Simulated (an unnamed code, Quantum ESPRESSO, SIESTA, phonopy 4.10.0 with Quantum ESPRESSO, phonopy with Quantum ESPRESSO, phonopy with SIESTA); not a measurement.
## K3SF (Pm-3m): what a setting does to phonons from forces: from forces to phonons, Quantum ESPRESSO LDA (own cell)

phonopy 4.10.0 with Quantum ESPRESSO 7.5; DFT LDA, scalar-relativistic, plane waves, JTH PAW pseudopotentials.

The structure was built from a prototype and need not be the compound's stable phase.

It takes space group Pm-3m (No. 221, cubic). Conventional cell: a = 5.771 Å, b = 5.771 Å, c = 5.771 Å, α = 90.00°, β = 90.00°, γ = 90.00°. Nearest to F lie 12 K at 4.08 Å. Nearest to S lie 6 K at 2.89 Å. K has 2 S at 2.89 Å nearest. Farther neighbours and most contacts between anions are not listed.

Numbers from this step:

```
highest optical zone-centre mode (no LO-TO term) : 270.0 cm⁻¹
lowest optical zone-centre mode                  : -108.8 cm⁻¹
```

No LO-TO term; unit eigenvectors of the mass-weighted matrix. Modes at Γ, with each element's share of the kinetic energy (negative means imaginary):

| mode | frequency (cm⁻¹) | symmetry | F % | S % | K % |
| --- | --- | --- | --- | --- | --- |
| 1 | -108.8 | T1u | 70 | 1 | 28 |
| 2 | -108.8 | T1u | 70 | 1 | 28 |
| 3 | -108.8 | T1u | 70 | 1 | 28 |
| 4 | -53.4 | T2u | 0 | 0 | 100 |
| 5 | -53.4 | T2u | 0 | 0 | 100 |
| 6 | -53.4 | T2u | 0 | 0 | 100 |
| 7 | 0.0 | T1u | 11 | 19 | 70 |
| 8 | 0.0 | T1u | 11 | 19 | 70 |
| 9 | 0.0 | T1u | 11 | 19 | 70 |
| 10 | 100.6 | T1u | 18 | 30 | 52 |
| 11 | 100.6 | T1u | 18 | 30 | 51 |
| 12 | 100.6 | T1u | 18 | 30 | 52 |
| 13 | 270.0 | T1u | 0 | 50 | 50 |
| 14 | 270.0 | T1u | 0 | 50 | 50 |
| 15 | 270.0 | T1u | 0 | 50 | 50 |

Displacements in mode 2 (-108.8 cm⁻¹), the largest set to 1:
```
F1  -0.05  0.49  1.00
S2  -0.01  0.05  0.10
K3   0.02 -0.15  0.05
K4   0.02  0.03 -0.31
K5   0.00 -0.15 -0.31
```

Displacements in mode 4 (-53.4 cm⁻¹), the largest set to 1:
```
F1   0.00  0.00  0.00
S2   0.00  0.00  0.00
K3   0.00  0.00  0.00
K4   0.00  0.00  1.00
K5   0.00  0.00 -1.00
```

The lowest optical mode at Γ is imaginary, 109i cm⁻¹.

Q: Write an input that reproduces this.

The system, level and task follow from the heading and the kind of results. Meshes, cutoffs and thresholds can't be read from the results; these are the ones that the run used.

phonons.py reads:

```python
import numpy as np
import phonopy

ph = phonopy.load('phonopy_disp.yaml', produce_fc=False, is_nac=False)
f = np.load('forces.npy')
ph.forces = f - f.mean(axis=1, keepdims=True)
ph.produce_force_constants()
ph.symmetrize_force_constants()
ph.run_qpoints([[0, 0, 0]])
print('THz', np.round(ph.qpoints.frequencies[0], 3))
ph.set_irreps([0, 0, 0], degeneracy_tolerance=0.05)
ph.show_irreps()
```

Started as:

```bash
> python phonons.py
```

The run (Quantum ESPRESSO, forces on displaced supercells, LDA, K3SF, 5 atoms, k-mesh 4×4×4, supercell 1×1×1) took 2 min on 4 threads of Intel Xeon at 2.70GHz, shared host.

[Host names and launcher messages were left out of these logs when they were recorded.]

[Logs are printed without paths, hosts, clocks, repeated set-up lines and the standing remarks that a program may print on its own settings, such as how far it seeks lower states.]

[Hosts, paths, dates, database ids (printed as entryN), source tags and the programs' standing remarks are cut or masked in the printed files.]
